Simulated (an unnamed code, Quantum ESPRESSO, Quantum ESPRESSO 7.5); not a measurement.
# 1T-GeS2, 1 layer in a field-effect set-up

Aim: where the induced charge goes and how the bands change when 1T-GeS2, 1 layer is doped by a gate.

Calculated with Quantum ESPRESSO 7.5; plane-wave DFT, PBE, PseudoDojo norm-conserving pseudopotentials (geometry by the unnamed code with PAW datasets; geometry under PBE).

**1. The structure**

The cell holds 3 atoms: 2 S and 1 Ge. Its edges and angles: a = 3.450 Å, b = 3.450 Å, c = 23.789 Å, α = 90.0°, β = 90.0°, γ = 120.0°. It derives from GeS2. Vacuum lies along c.

This sheet is a model structure: its symmetry is held, and its stability is not tested here.

**2. Geometry from the unnamed code**

The geometry comes first, from a plane-wave PAW code, so that the later runs on this slab share one structure.

input.yaml reads:

```yaml
crystal:
  lattice:
    - [3.45, 0.0, 0.0]
    - [-1.725, 2.9877876431, 0.0]
    - [0.0, 0.0, 23.788854382]
  atoms:
    - { symbol: S, position: [0.6666666667, 0.3333333333, 0.462401418] }
    - { symbol: Ge, position: [0.0, 0.0, 0.5] }
    - { symbol: S, position: [0.3333333333, 0.6666666667, 0.537598582] }
kpoints:
  mp_grid: { grid: [12, 12, 1] }
hamiltonian:
  xc: pbe
scf:
  occupations: { method: fermi_dirac, width: 0.05 }
  convergence: { dr2_threshold: 1.0e-08 }
efield:
  axis: 3
  dipole_correction: true
  ramp_position: 0.97
  ramp_width: 0.04
relax:
  f_tol: 0.01
  cell: { fix: [c, alpha, beta] }
output:
  write_potential: true
  write_density: true
  volumetric_format: npy
```

Started as:

```
$ dft run input.yaml --threads 4 --pin off --max-ram 8192MiB --backend cpu --events-out ev --progress --plain --runs-dir out
```

Numbers of over 12 decimals in the logs are rounded to 6 here.

What it wrote:

```text
Warning: relax.cell: scf.convergence.dr2_threshold = 1e-8 eV is looser than the 3e-10 eV advised for a relaxation that steers and ends on the stress (1e-10 eV for each atom of the cell: 3). What an SCF threshold leaves in a stress goes as its square root, and in the free energy as the threshold itself, and one threshold admits the most on a small cell: [figures from the program's tests cut] Set scf.convergence.dr2_threshold to 3e-10 eV or tighter. The threshold is an SCF's pass mark: one that does not reach it within its budget of iterations ends unconverged, or closes short of it on a stop that the run arms, and scf.convergence.dr2_threshold's page says what that costs each kind of run
Engine: dft, x86_64-unknown-linux-gnu
Pseudopotentials: kind: paw
Pseudopotential: S, paw, valence charge 6, recommended cutoff 420 eV (normal), S.paw
Pseudopotential: Ge, paw, valence charge 14, recommended cutoff 420 eV (normal), Ge.paw
Functional definition: PBE
  parameter kappa = 0.804
  parameter beta = 0.066725
  exchange = pbe_x(kappa = kappa, mu = beta*pi^2/3)
  correlation = pbe_c(beta = beta)
Crystal: 3 atoms, lattice volume = 245.212 Å³
Basis set: ecut = 420 eV, 4735 PW (Γ), exchange–correlation on 48×48×320 points (8 copies of the dense FFT grid, shifted against one another)
Bands: 17, of which v1, the nominal top of the filled ones, is band 13 counted from 1 (12 counted from 0)
Symmetry: 6 space group operations
k-points: 19 of 144 (time reversal used)
Non-local potential: S, projectors of the file, l = 0: 2, l = 1: 2, l = 2: 2
Non-local potential: Ge, projectors of the file, l = 0: 2, l = 1: 2, l = 2: 3, l = 3: 1
PAW form: soft (Blöchl's): semilocal exchange-correlation on the pseudo side does not see the compensation charge
PAW one-centre angular grid: S, 110 points (default); XC on 64 Gauss nodes
PAW one-centre angular grid: Ge, 590 points (default); XC on 64 Gauss nodes
Initial density: superposition of atomic densities (neutral atoms: chi_scale 0, normalization atom), corrected by the library's trained network
Initial wavefunctions: pseudopotential atomic-orbital guess
Functional: x = pbe(κ = 0.804, μ = 0.219515), c = pbe(β = 0.066725)
SCF iter   1: F=—  HF=-6096.414962 eV  |F-HF|=—  |Δ(HF+E_count)|=         —  Δρ=2.54e-3  dr2=1.17e-2  ethr=1.77e-3  p=-0.000 e·Å  D=-6.45e-6 V/Å  ΔV_dip=0.00 eV  dr2_dipole=2.93e-11  V_vac-E_F(+/−)=5.06/5.06 eV  ⟨swp⟩=10.1  Hψ=2469  notcnv=0
efield: sawtooth ramp at fractional position 0.9700 (set: `efield.ramp_position`, or a place that a band, a saddle search or an elastic batch's reference lends), width 0.0400; the density the first Hamiltonian is built on has a dipole p = -0.000 e·Å; the dipole correction subtracts the counter field D = -6.45e-6 V/Å, which shifts the + side's vacuum level by +0.00 eV against the − side's; the planar-averaged density in the ramp window peaks in size at 8.4e-6 e/Å³
preconditioner: auto → none  [insulator: Δε(μ)=1.251 eV  Ē_g=11.551 eV  σ=0.050 eV  W_gap=1.00  n_scr=14 (ndim 8)  ℏωp=9.5 eV  f_vac=0.761  D(μ)=0.00/eV (n_scr^D=0)  ε∞_Penn≈1.7]
SCF iter   2: F=—  HF=-6096.409912 eV  |F-HF|=—  |Δ(HF+E_count)|=   5.05e-3  Δρ=9.27e-4  dr2=1.64e-3  ethr=4.51e-5  p=-0.000 e·Å  D=-3.17e-6 V/Å  ΔV_dip=0.00 eV  dr2_dipole=3.37e-10  V_vac-E_F(+/−)=5.06/5.06 eV  ⟨swp⟩=2.8  Hψ=826  notcnv=0
SCF iter   3: F=—  HF=-6096.410646 eV  |F-HF|=—  |Δ(HF+E_count)|=   7.33e-4  Δρ=3.69e-4  dr2=5.50e-4  ethr=6.29e-6  p=-0.000 e·Å  D=-1.84e-5 V/Å  ΔV_dip=0.00 eV  dr2_dipole=4.18e-9  V_vac-E_F(+/−)=5.14/5.14 eV  ⟨swp⟩=2.9  Hψ=599  notcnv=0
SCF iter   4: F=—  HF=-6096.410838 eV  |F-HF|=—  |Δ(HF+E_count)|=   1.92e-4  Δρ=9.81e-5  dr2=1.25e-5  ethr=2.12e-6  p=0.000 e·Å  D=1.28e-5 V/Å  ΔV_dip=-0.00 eV  dr2_dipole=1.03e-8  V_vac-E_F(+/−)=5.12/5.12 eV  ⟨swp⟩=2.4  Hψ=478  notcnv=0
SCF iter   5: F=—  HF=-6096.410918 eV  |F-HF|=—  |Δ(HF+E_count)|=   8.00e-5  Δρ=1.80e-5  dr2=2.60e-6  ethr=4.82e-8  p=-0.000 e·Å  D=-1.21e-4 V/Å  ΔV_dip=0.00 eV  dr2_dipole=3.72e-7  V_vac-E_F(+/−)=5.12/5.12 eV  ⟨swp⟩=2.5  Hψ=614  notcnv=0
SCF iter   6: F=—  HF=-6096.410890 eV  |F-HF|=—  |Δ(HF+E_count)|=   2.76e-5  Δρ=1.44e-5  dr2=3.50e-6  ethr=1.00e-8  p=0.000 e·Å  D=1.32e-4 V/Å  ΔV_dip=-0.00 eV  dr2_dipole=5.58e-7  V_vac-E_F(+/−)=5.12/5.12 eV  ⟨swp⟩=2.5  Hψ=599  notcnv=0
SCF iter   7: F=—  HF=-6096.410890 eV  |F-HF|=—  |Δ(HF+E_count)|=   4.81e-7  Δρ=6.20e-6  dr2=9.88e-8  ethr=1.00e-8  p=0.000 e·Å  D=9.95e-6 V/Å  ΔV_dip=-0.00 eV  dr2_dipole=6.52e-9  V_vac-E_F(+/−)=5.12/5.12 eV  ⟨swp⟩=2.9  Hψ=541  notcnv=0
SCF iter   8: F=—  HF=-6096.410890 eV  |F-HF|=—  |Δ(HF+E_count)|=   1.03e-8  Δρ=2.45e-6  dr2=1.38e-8  ethr=3.80e-10  p=0.000 e·Å  D=2.76e-8 V/Å  ΔV_dip=-0.00 eV  dr2_dipole=1.12e-9  V_vac-E_F(+/−)=5.12/5.12 eV  ⟨swp⟩=2.1  Hψ=562  notcnv=0
SCF iter   9: F=-6096.410890 eV  HF=-6096.410890 eV  |F-HF|=9.55e-11  |Δ(HF+E_count)|=   2.60e-9  Δρ=7.62e-7  dr2=7.69e-10  ethr=3.85e-11  p=-0.000 e·Å  D=-5.06e-6 V/Å  ΔV_dip=0.00 eV  dr2_dipole=1.77e-11  V_vac-E_F(+/−)=5.12/5.12 eV  ⟨swp⟩=10.0  Hψ=2223  notcnv=0
SCF 1 converged in 9 iterations: F = -6096.410890 eV  dr2 = 7.69e-10
  greatest PAW one-centre occupation: 0.999 electrons in one spin orbital (limit 2), on the Ge atom at site 1 (counted from 0), in its partial waves of l = 2
relax step   1: F+E_penalty+E_count = -6096.41088989 eV  Δ(F+E_penalty+E_count) = +0.000e0 eV  max|allowed force component| = 6.326e0 eV/Å  Δτ_max = 0.0000 Å  P = +9.384 GPa  Ω = 245.212 Å³  fix = [c, alpha, beta]  reactions: c +7.394 GPa  (9 SCF iters, accepted)
Crystal: 3 atoms, lattice volume = 251.472 Å³
Basis set: ecut = 420 eV, 4861 PW (Γ), exchange–correlation on 48×48×320 points (8 copies of the dense FFT grid, shifted against one another)
Initial density: handed on by an earlier stage of this run
Initial wavefunctions: those handed on with the density
iter 1 solved again at ethr=7.53e-4 eV; its pass at ethr=3.10e-3 eV (dr2=1.96e-1 eV) is discarded
SCF iter   1: F=—  HF=-6098.654250 eV  |F-HF|=—  |Δ(HF+E_count)|=         —  Δρ=6.99e-3  dr2=1.95e-1  ethr=7.53e-4  p=-0.000 e·Å  D=-4.91e-6 V/Å  ΔV_dip=0.00 eV  dr2_dipole=3.73e-15  V_vac-E_F(+/−)=5.42/5.42 eV  ⟨swp⟩=1.7  Hψ=2452  notcnv=0
[...]
SCF iter   9: F=-6099.565028 eV  HF=-6099.565028 eV  |F-HF|=1.84e-10  |Δ(HF+E_count)|=  3.37e-11  Δρ=4.92e-7  dr2=3.92e-10  ethr=3.85e-11  p=-0.000 e·Å  D=-6.97e-6 V/Å  ΔV_dip=0.00 eV  dr2_dipole=3.05e-14  V_vac-E_F(+/−)=6.21/6.21 eV  ⟨swp⟩=9.5  Hψ=2212  notcnv=0
SCF 3 converged in 9 iterations: F = -6099.565028 eV  dr2 = 3.92e-10
relax step   3: F+E_penalty+E_count = -6099.56502787 eV  Δ(F+E_penalty+E_count) = -9.556e-1 eV  max|allowed force component| = 1.331e0 eV/Å  Δτ_max = 0.1945 Å  P = +1.084 GPa  Ω = 249.461 Å³  energy of the carried Pulay correction = -1.884e-4 eV  fix = [c, alpha, beta]  reactions: c +2.196 GPa  (9 SCF iters, accepted)
[...]
relax step   4: F+E_penalty+E_count = -6099.66742404 eV  Δ(F+E_penalty+E_count) = -1.024e-1 eV  max|allowed force component| = 5.205e-1 eV/Å  Δτ_max = 0.1668 Å  P = +0.063 GPa  Ω = 236.220 Å³  energy of the carried Pulay correction = +4.096e-4 eV  fix = [c, alpha, beta]  reactions: c -1.021 GPa  (9 SCF iters, accepted)
[...]
relax step   5: F+E_penalty+E_count = -6099.70851468 eV  Δ(F+E_penalty+E_count) = -4.109e-2 eV  max|allowed force component| = 9.906e-2 eV/Å  Δτ_max = 0.0595 Å  P = +0.172 GPa  Ω = 243.369 Å³  energy of the carried Pulay correction = +8.273e-5 eV  fix = [c, alpha, beta]  reactions: c +0.184 GPa  (9 SCF iters, accepted)
[...]
relax step   6: F+E_penalty+E_count = -6099.70950631 eV  Δ(F+E_penalty+E_count) = -9.916e-4 eV  max|allowed force component| = 1.824e-2 eV/Å  Δτ_max = 0.0063 Å  P = -0.047 GPa  Ω = 245.011 Å³  energy of the carried Pulay correction = +8.994e-6 eV  fix = [c, alpha, beta]  reactions: c -0.031 GPa  (7 SCF iters, accepted)
[...]
relax step   7: F+E_penalty+E_count = -6099.70962078 eV  Δ(F+E_penalty+E_count) = -1.145e-4 eV  max|allowed force component| = 3.044e-4 eV/Å  Δτ_max = 0.0007 Å  P = -0.000 GPa  Ω = 244.549 Å³  energy of the carried Pulay correction = +2.971e-5 eV  fix = [c, alpha, beta]  reactions: c +0.003 GPa  (7 SCF iters, accepted)
Initial wavefunctions: pseudopotential atomic-orbital guess (no wavefunctions were taken with the density)
iter 1 solved again at ethr=1.76e-6 eV; its pass at ethr=3.10e-3 eV (dr2=4.58e-4 eV) is discarded
SCF iter   1: F=—  HF=-6099.709720 eV  |F-HF|=—  |Δ(HF+E_count)|=         —  Δρ=3.51e-6  dr2=1.80e-8  ethr=1.76e-6  p=-0.000 e·Å  D=-9.33e-6 V/Å  ΔV_dip=0.00 eV  dr2_dipole=6.14e-10  V_vac-E_F(+/−)=6.07/6.07 eV  ⟨swp⟩=3.0  Hψ=3055  notcnv=0
efield: sawtooth ramp at fractional position 0.9700 (set: `efield.ramp_position`, or a place that a band, a saddle search or an elastic batch's reference lends), width 0.0400; the density the first Hamiltonian is built on has a dipole p = -0.000 e·Å; the dipole correction subtracts the counter field D = -9.33e-6 V/Å, which shifts the + side's vacuum level by +0.00 eV against the − side's; the planar-averaged density in the ramp window peaks in size at 8.8e-6 e/Å³
eigensolver tolerance schedule: the retry pair's looser diagonalisation over-reported the residual by 25498.53 of it (diagonalisation noise at an unbounded share of the residual, at the tolerance the schedule requests for it); recorded, not acted on — ethr = c·dr2/N_el stays at c = 1.0e-1
preconditioner: auto → none  [insulator: Δε(μ)=0.742 eV  Ē_g=10.172 eV  σ=0.050 eV  W_gap=1.00  n_scr=14 (ndim 8)  ℏωp=9.5 eV  f_vac=0.726  D(μ)=0.00/eV (n_scr^D=0)  ε∞_Penn≈1.9]
SCF iter   2: F=—  HF=-6099.709600 eV  |F-HF|=—  |Δ(HF+E_count)|=   1.20e-4  Δρ=3.04e-6  dr2=4.67e-8  ethr=6.91e-11  p=0.000 e·Å  D=5.74e-6 V/Å  ΔV_dip=-0.00 eV  dr2_dipole=7.86e-9  V_vac-E_F(+/−)=6.07/6.07 eV  ⟨swp⟩=4.1  Hψ=1064  notcnv=0
SCF iter   3: F=—  HF=-6099.709600 eV  |F-HF|=—  |Δ(HF+E_count)|=   1.16e-8  Δρ=1.98e-6  dr2=2.86e-8  ethr=6.91e-11  p=-0.000 e·Å  D=-1.57e-5 V/Å  ΔV_dip=0.00 eV  dr2_dipole=5.36e-9  V_vac-E_F(+/−)=6.07/6.07 eV  ⟨swp⟩=2.0  Hψ=569  notcnv=0
SCF iter   4: F=-6099.709600 eV  HF=-6099.709600 eV  |F-HF|=6.81e-9  |Δ(HF+E_count)|=   5.34e-9  Δρ=1.33e-6  dr2=2.27e-9  ethr=3.85e-11  p=-0.000 e·Å  D=-4.68e-6 V/Å  ΔV_dip=0.00 eV  dr2_dipole=8.35e-11  V_vac-E_F(+/−)=6.07/6.07 eV  ⟨swp⟩=9.0  Hψ=2374  notcnv=0
SCF 8 converged in 4 iterations: F = -6099.709600 eV  dr2 = 2.27e-9
relax step   8: F+E_penalty+E_count = -6099.70959970 eV  Δ(F+E_penalty+E_count) = +2.108e-5 eV  max|allowed force component| = 2.946e-4 eV/Å  Δτ_max = 0.0000 Å  P = -0.003 GPa  Ω = 244.549 Å³  fix = [c, alpha, beta]  reactions: c +0.001 GPa  stress off target by 4.16e-3 GPa on what of the cell is left free  SCF on the basis re-selected at this cell (its energy is not comparable with the rows above)  (4 SCF iters)
basis re-selected at this cell: Δ(F+E_penalty+E_count) = +2.108e-5 eV, ΔP = -0.003 GPa vs the last step (what re-selecting the basis moved, of the pressure what is left beyond the Pulay correction that the steps carried, after the strain that the cell walked since its last selection, with what the two solves' SCF thresholds leave and, on support functions, any second-order correction that the steps lacked; it is no m [...]
SCF converged after 4 iterations
Free energy (F): -6099.709600 eV
Harris-Foulkes:  -6099.709600 eV  (|F-HF|=6.81e-9)
Internal energy: -6099.709559 eV  (E = F + TS)
E sigma→0 (E₀):  -6099.709579 eV
Entropy (-TS):   -0.000041 eV (-0.014 meV/atom)
Fermi energy:    -2.941861 eV
Dipole field:    D = -0.000016 V/Å  (p = -0.000021 e·Å, saw-weighted, corrected)
Work function:   Φ+ = 6.0726 eV   Φ− = 6.0723 eV
Levels:          The Fermi level and band energies are counted from a zero that moves with the ramp; work functions are not
--- Per-component energies (eV) ---
  E_band       = -415.667824
  E_kinetic    = 323.759809
  E_local      = -19386.016418  (includes V_loc(G=0)·N_el)
  E_nonlocal   = 478.325674
  E_hartree    = 9366.821833
  E_xc         = -268.480187
  E_vxc        = -237.914480  (∫ρ·V_xc dr)
  E_paw        = -3223.296566  (= ΣΔE_a)
  E_vpaw       = -327.463986  (= ΣTr[D̂ρ^β])
  E_aug_tail   = 0.000329  (compensation charges beyond the density's cutoff)
  E_efield     = 0.000000  (sawtooth field / dipole correction)
  E_vefield    = 0.000098  (∫n·V_field dr)
  E_ewald      = 6609.175967
  E_smearing   = -0.000041  (= −TS)
  E_closure    = -0.000000  (closes the sum)
  Σ components = -6099.709600   (vs F -6099.709600, Δ=0.00e0)
--- Forces (eV/Å), atoms counted from 1 ---
  atom   1  S      0.00000000    -0.00000000    -0.00026036
  atom   2  Ge     0.00000000     0.00000000    -0.00003218
  atom   3  S      0.00000000     0.00000000     0.00029569
  max |Σ_I F_I| component: 3.14e-6 eV/Å
--- Stress (GPa, compression-positive) ---
       -0.004160       0.000000       0.000000
        0.000000      -0.004160       0.000000
        0.000000       0.000000       0.000594
  P = ⅓ Tr σ = -0.0026 GPa (-0.026 kbar)
--- Band table (eV; the first three rows and the last of 19) ---
  k-point 0: bands = [... 9 lower, -3.8788, -3.8788, -3.5290, -3.5290, -1.1146, 0.6737, 1.5413, 1.5413]
  k-point 1: bands = [... 9 lower, -4.4423, -4.2300, -3.8636, -3.3776, -0.7407, 1.0626, 1.5790, 1.7342]
  k-point 2: bands = [... 9 lower, -4.7782, -4.7183, -4.3402, -3.3404, -0.6962, 1.3602, 2.2030, 2.4199]
  k-point 18: bands = [... 9 lower, -7.6282, -7.2551, -4.2609, -4.2609, -1.2181, 2.7868, 2.7868, 3.9098]
--- Relaxed structure (7 steps of the walk, 7 accepted, 1 SCFs on fresh bases) ---
  F+E_penalty+E_count = -6099.70959970 eV   max|allowed force component| = 2.946e-4 eV/Å   (the final SCF, on the basis selected at the relaxed cell)
  cell:  # Å, volume = 244.5489 Å³
    - [3.445330, -1.7282623391662777e-19, 0]
    - [-1.722665, 2.983743, 0]
    - [0, 0, 23.788854382]
  atoms:
    - { symbol: S, position: [0.666667, 0.333333, 0.441298] }
    - { symbol: Ge, position: [0, 0, 0.500000] }
    - { symbol: S, position: [0.333333, 0.666667, 0.558702] }
```

Elapsed: 8.1 s, on 4 threads of Intel Xeon 6975P-C (Granite Rapids), shared host; peak memory 0.55 GiB; 29 s of CPU time.

Step by step:

```csv
step,energy less that of the first step (eV),largest force component (eV/Å),pressure (GPa),volume (Å³)
1,0.0000,6.3259,9.38,245.21
2,-2.1986,3.6371,4.08,251.47
3,-3.1541,1.3307,1.08,249.46
4,-3.2565,0.5205,0.06,236.22
5,-3.2976,0.0991,0.17,243.37
6,-3.2986,0.0182,-0.05,245.01
7,-3.2987,0.0003,0.00,244.55
8*,-3.2987,0.0003,0.00,244.55
```

Relaxation steps marked * repeat the geometry before them on a plane-wave basis chosen anew for their cell, so energy and pressure can jump there.

```
cell as run  before  after  change
      a (Å)   3.450  3.445  -0.1 %
      b (Å)   3.450  3.445  -0.1 %
```

The atoms that moved most (Å, along periodic axes as changes of fractional coordinates times the final cell, across vacuum about the mean position):

```
atom     dx     dy      dz  length
  S1  0.000  0.000  -0.502   0.502
  S3  0.000  0.000   0.502   0.502
```

The relaxed structure:

```xyz
3
Lattice="3.4453 0.0000 0.0000 -1.7227 2.9837 0.0000 0.0000 0.0000 23.7889" Properties=species:S:1:pos:R:3
S     1.7227    0.9946   10.4980
Ge    0.0000    0.0000   11.8944
S     0.0000    1.9892   13.2909
```

Numbers from this step:

| Property | Result |
| --- | --- |
| free energy | -6099.7096 eV |
| Fermi energy | -2.942 eV |
| gap by band count | 0.7417 eV |
| symmetry operations | 6 |
| dipole along the normal | -2.14e-5 e·Å |
| vacuum level at the upper face over a Fermi level inside the gap | 6.073 eV |
| vacuum level at the lower face over a Fermi level inside the gap | 6.072 eV |

(Part 1 of 7 ends here.)

[Logs are printed without paths, hosts, clocks, repeated set-up lines and the standing remarks that a program may print on its own settings, such as how far it seeks lower states.]

[Hosts, paths, dates, database ids (printed as entryN), source tags and the programs' standing remarks are cut or masked in the printed files.]

[Maps of the electrostatic potential energy from the unnamed code leave out the sawtooth potential of an applied field or a dipole correction, so their vacuum need not be flat; planar profiles and work functions include it.]
